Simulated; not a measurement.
# Simulated STM of 1T-MgF2 on Pd(111), part 4 of 4

Aim: Tersoff-Hamann images and vacuum spectra of 1T-MgF2 on Pd(111).

Plane-wave DFT, PBE-D3(BJ), built-in PAW (the session's first sound run).

So far, work function, upper face (eV): step 2 (relaxing the slab, PBE D3(BJ)) 4.94; step 3 (band densities for the images, PBE D3(BJ)) 4.96; step 4 (another functional: hamiltonian.xc = "lda") 5.42; step 5 (another functional: hamiltonian.xc = "rpbe") 4.74.

**7. A changed input**

This step: plane-wave DFT, PBE-D3(BJ), built-in PAW; Tersoff-Hamann images, but for the change named below.

Another changed input: it repeats the earlier run that gave the images with hamiltonian.xc from pbe to revpbe and scf.algorithm to density_mixing; its output block differs too.

Contents of input.yaml:

```yaml
crystal:
  lattice:
    - [5.3693575035, 0.0, 0.0]
    - [-2.6846787517, 4.65, 0.0]
    - [0.0, 0.0, 27.8265320234]
  atoms:
    - { symbol: Pd, position: [0.0, 0.0, 0.3054638642] }
    - { symbol: Pd, position: [0.0, 0.5, 0.3054638642] }
    - { symbol: Pd, position: [0.5, 0.0, 0.3054638642] }
    - { symbol: Pd, position: [0.5, 0.5, 0.3054638642] }
    - { symbol: Pd, position: [0.3333333333, 0.1666666667, 0.3861743367] }
    - { symbol: Pd, position: [0.3333333333, 0.6666666667, 0.3861743367] }
    - { symbol: Pd, position: [0.8333333333, 0.1666666667, 0.3861743367] }
    - { symbol: Pd, position: [0.8333333333, 0.6666666667, 0.3861743367] }
    - { symbol: Pd, position: [0.1668303633, 0.3334552408, 0.4687235681] }
    - { symbol: Pd, position: [0.1666666667, 0.8333333333, 0.4686611643] }
    - { symbol: Pd, position: [0.6665447592, 0.3333751225, 0.4687235681] }
    - { symbol: Pd, position: [0.6666248775, 0.8331696367, 0.4687235681] }
    - { symbol: Pd, position: [0.0001239056, 9.70519e-05, 0.5517682662] }
    - { symbol: Pd, position: [-9.70519e-05, 0.5000268538, 0.5517682662] }
    - { symbol: Pd, position: [0.4999731462, -0.0001239056, 0.5517682662] }
    - { symbol: Pd, position: [0.5, 0.5, 0.5521432734] }
    - { symbol: F, position: [0.5, 0.5, 0.6566438468] }
    - { symbol: F, position: [0.8333333333, 0.1666666667, 0.6569208561] }
    - { symbol: F, position: [0.1666666667, 0.8333333333, 0.6569071293] }
    - { symbol: Mg, position: [0.4999921645, 0.1665796265, 0.6902175662] }
    - { symbol: Mg, position: [0.8334203735, 0.833412538, 0.6902175662] }
    - { symbol: Mg, position: [0.166587462, 0.5000078355, 0.6902175662] }
    - { symbol: F, position: [0.499983256, 0.8328873234, 0.7242023381] }
    - { symbol: F, position: [0.8329040674, 0.500016744, 0.7242023381] }
    - { symbol: F, position: [0.1671126766, 0.1670959326, 0.7242023381] }
kpoints:
  mp_grid: { grid: [12, 12, 1] }
hamiltonian:
  xc: revpbe
  dispersion: d3bj
scf:
  occupations: { method: fermi_dirac, width: 0.05 }
  convergence: { dr2_threshold: 1.0e-09 }
  n_extra_bands: 46
  algorithm: density_mixing
efield:
  axis: 3
  dipole_correction: true
  ramp_position: 0.97
  ramp_width: 0.06
output:
  band_densities: [{ e_range: [-1.0, 0] }, { e_range: [0, 1.0] }]
  write_potential: true
  write_density: true
  volumetric_format: npy
basis:
  ecutwfc: "600 eV"
```

Launch:

```console
$ dft run input.yaml --threads 8 --pin off --max-ram 12288MiB --backend cpu --events-out ev --progress --plain --runs-dir out
```

Numbers of over 12 decimals in the logs are rounded to 6 here.

What it wrote:

```text
[...]
Crystal: 25 atoms, lattice volume = 694.759 Å³
Basis set: ecut = 600 eV, 23319 PW (Γ)
Bands: 226, of which v1, the nominal top of the filled ones, is band 180 counted from 1 (179 counted from 0)
Symmetry: 3 space group operations
[...]
k-points: 26 of 144 (time reversal used)
[...]
SCF iter   1: F=—  HF=-122319.332040 eV  |F-HF|=—  |Δ(HF+E_count)|=         —  Δρ=2.35e-2  dr2=5.73e1  ethr=1.77e-3  p=0.029 e·Å  D=7.62e-3 V/Å  ΔV_dip=-0.21 eV  dr2_dipole=1.98e1  V_vac-E_F(+/−)=4.48/4.69 eV  ⟨swp⟩=7.2  Hψ=26236  notcnv=0  defer=582
[...]
SCF iter  15: F=-122318.804940 eV  HF=-122318.804940 eV  |F-HF|=2.33e-10  |Δ(HF+E_count)|=  5.09e-10  Δρ=1.94e-7  dr2=3.94e-10  ethr=1.00e-12  p=0.050 e·Å  D=1.31e-2 V/Å  ΔV_dip=-0.37 eV  dr2_dipole=1.44e-12  V_vac-E_F(+/−)=4.76/5.13 eV  ⟨swp⟩=17.5  Hψ=30122  notcnv=0
SCF 1 converged in 15 iterations: F = -122318.804940 eV  dr2 = 3.94e-10
[...]
SCF converged after 15 iterations
Free energy (F): -122318.804940 eV
[...]
Internal energy: -122318.541341 eV  (E = F + TS)
E sigma→0 (E₀):  -122318.673141 eV
Entropy (-TS):   -0.263599 eV (-10.544 meV/atom)
Fermi energy:    5.214629 eV
Dipole field:    D = 0.013121 V/Å  (p = 0.050379 e·Å, saw-weighted, corrected)
Work function:   Φ+ = 4.7636 eV   Φ− = 5.1288 eV
[...]
--- Band table (eV; the first three rows and the last of 26) ---
  k-point 0: bands = [... 176 lower, 5.4598, 5.5825, 5.6504, 5.6504, 5.6506, 5.6850, 5.6850, 5.6895, ... 42 higher]
  k-point 1: bands = [... 176 lower, 5.4078, 5.5371, 5.5378, 5.5799, 5.5820, 5.5903, 5.6262, 5.8061, ... 42 higher]
  k-point 2: bands = [... 176 lower, 5.2691, 5.3140, 5.3143, 5.4178, 5.4594, 5.4610, 5.4613, 6.0375, ... 42 higher]
  k-point 25: bands = [... 176 lower, 4.9492, 4.9578, 4.9629, 4.9642, 5.0554, 5.0586, 5.0591, 5.1688, ... 42 higher]
--- Band densities, each state counted as filled ---
  window                                       electrons  max residual (eV)  cut levels
  e_range: [-1, 0]                             35.861111             2.4e-6           0
  e_range: [0, 1]                               9.680556             4.6e-4           0
```

The job ended after 2.9 min (8 threads of Arm Neoverse V2, shared host; peak memory 9.8 GiB; 23 min of CPU time).

Numbers from this step:

| Quantity | Value |
| --- | --- |
| energy at zero smearing | -122318.6731 eV |
| work function, upper face | 4.764 eV |
| work function, lower face | 5.129 eV |
| dipole along the normal | 0.05038 e·Å |
| decay constant at -1 V | 1.176 Å⁻¹ |
| decay constant at +1 V | 1.031 Å⁻¹ |
| step between the vacuum levels | -0.3651 eV |

Tip height over the top atom over a1 and a2. Constant current at the density 8.845e-08 e/Å^3, sample bias -1 V.

Ten even steps from '0' (3.482 Å) to '9' (3.525 Å):
```
45543221234666654222234
33321112346788764321223
22210012468999764211122
21100013579999753211112
21000124689998642111122
22101135789986532112233
33211235678765322233444
53222234566543222345665
64322233444322123567776
64321123332211235689987
53211122221101246899986
53211122211012357999976
32111222211112467999864
22122333321123467887643
22234555432223456665432
12356666532223345543211
23578887532222333321111
35789987532111222110012
46899986431111111000013
57999875321112221000124
67898754211223322100135
67776542222334432111235
56654322223556543211234
```
Columns: a1 from 0 to 0.978; rows upwards: a2 from 0 to 0.978.

Tip height over the top atom over a1 and a2. Constant current at the density 3.054e-07 e/Å^3, sample bias +1 V.

Ten even steps from '_' (3.490 Å) to '@' (3.514 Å):
```
==++++====--::::::--==**######++==--::::::--==
--==----::....::--++**##%%%%##**==--::::::::--
::::::......::--==##%%@@@@@@##**==::......::::
::::....__..::==**%%@@@@@@@@##++--::..__..::::
::::........--==##%%@@@@@@##**==::........::::
--::::....::--++##%%@@@@%%**==::::....::::----
==--::::::::==++**######**==::::..::::--======
++==--::::::--==++**++====::....::--==++****++
**==--::::::::--====--::::....::--==**##%%####
**==::::....::::::::::..____..::==**%%@@@@%%##
++==::........::....________::==**%%@@@@@@%%##
==--::..__........________..::==##@@@@@@@@##**
--::......::::::....______::--++##@@@@@@%%**==
::::..::::------::....__..::==++##%%%%%%**==--
::::::--========--::......::==++**####**==--::
::::====********==--::..::::--==++++====::::::
::==++##%%%%####++--::....::::------::::....::
--++##@@@@@@%%##==--::......::::::::....__..::
==##%%@@@@@@%%**==::..__....::::::..____..::==
**##@@@@@@@@##++--::......::::::::..____..::==
**##@@@@@@##**==::::..::::::--::::......::--++
**########++==::::::::--========--::..::::==++
++******++==::::::::--==++****++==::::::::--==
```
Columns: a1 from 0 to 0.978; rows upwards: a2 from 0 to 0.978.

| quantity | this run | earlier run | difference |
| --- | --- | --- | --- |
| work function, upper face (eV) | 4.764 | 4.956 | -0.19 |
| work function, lower face (eV) | 5.129 | 5.292 | -0.16 |
| dipole along the normal (e·Å) | 0.05038 | 0.04637 | 0.0040 |
| decay constant at -1 V (Å⁻¹) | 1.176 | 1.204 | -0.028 |
| corrugation at -1 V, setpoint from 3.5 Å (Å) | 0.04305 | 0.04102 | 0.0020 |
| decay constant at +1 V (Å⁻¹) | 1.031 | 1.053 | -0.022 |
| corrugation at +1 V, setpoint from 3.5 Å (Å) | 0.02409 | 0.02040 | 0.0037 |

What moves beyond 0.01 in its unit (for the dipole 0.5 % and 5e-5 e·Å, for corrugations under 0.1 Å a tenth of their size): work function, upper face (-0.192 eV), dipole along the normal (+0.00401 e·Å), work function, lower face (-0.163 eV), decay constant at -1 V (-0.0283 Å⁻¹) and decay constant at +1 V (-0.0224 Å⁻¹), among others.

**8. Outcome**

```yaml
work_function: 4.96 eV
filled_states_sample_bias_minus_0p3_v_setpoint_the_mean_density_at_3p5_a: corrugation 0.033 Å, highest over F
filled_states_sample_bias_minus_1_v_setpoint_the_mean_density_at_3p5_a: corrugation 0.041 Å, highest over F
filled_states_sample_bias_minus_2_v_setpoint_the_mean_density_at_3p5_a: corrugation 0.048 Å, highest over F
empty_states_sample_bias_plus_0p3_v_setpoint_the_mean_density_at_3p5_a: corrugation 0.047 Å, highest over F
empty_states_sample_bias_plus_1_v_setpoint_the_mean_density_at_3p5_a: corrugation 0.020 Å, highest over F
empty_states_sample_bias_plus_2_v_setpoint_the_mean_density_at_3p5_a: corrugation 0.015 Å, highest over F
```

In words: The bright spots lie over F in the filled states and over F in the empty states, with corrugations from 0.015 to 0.048 Å. Between 3 and 5 Å the density falls as exp(−2κz) with κ from 0.94 to 1.23 Å⁻¹, so the current drops by a factor of 6.5 to 12 per ångström. The Tersoff-Hamann model takes an s-wave tip and leaves out forces between tip and sample. The metal is strained in the plane to fit the layer, and one registry was run. Spin-orbit coupling is left out, which matters for the bands of elements this heavy.

[Logs are printed without paths, hosts, clocks, repeated set-up lines and the standing remarks that a program may print on its own settings, such as how far it seeks lower states.]

[Hosts, paths, dates, database ids (printed as entryN), source tags and the programs' standing remarks are cut or masked in the printed files.]
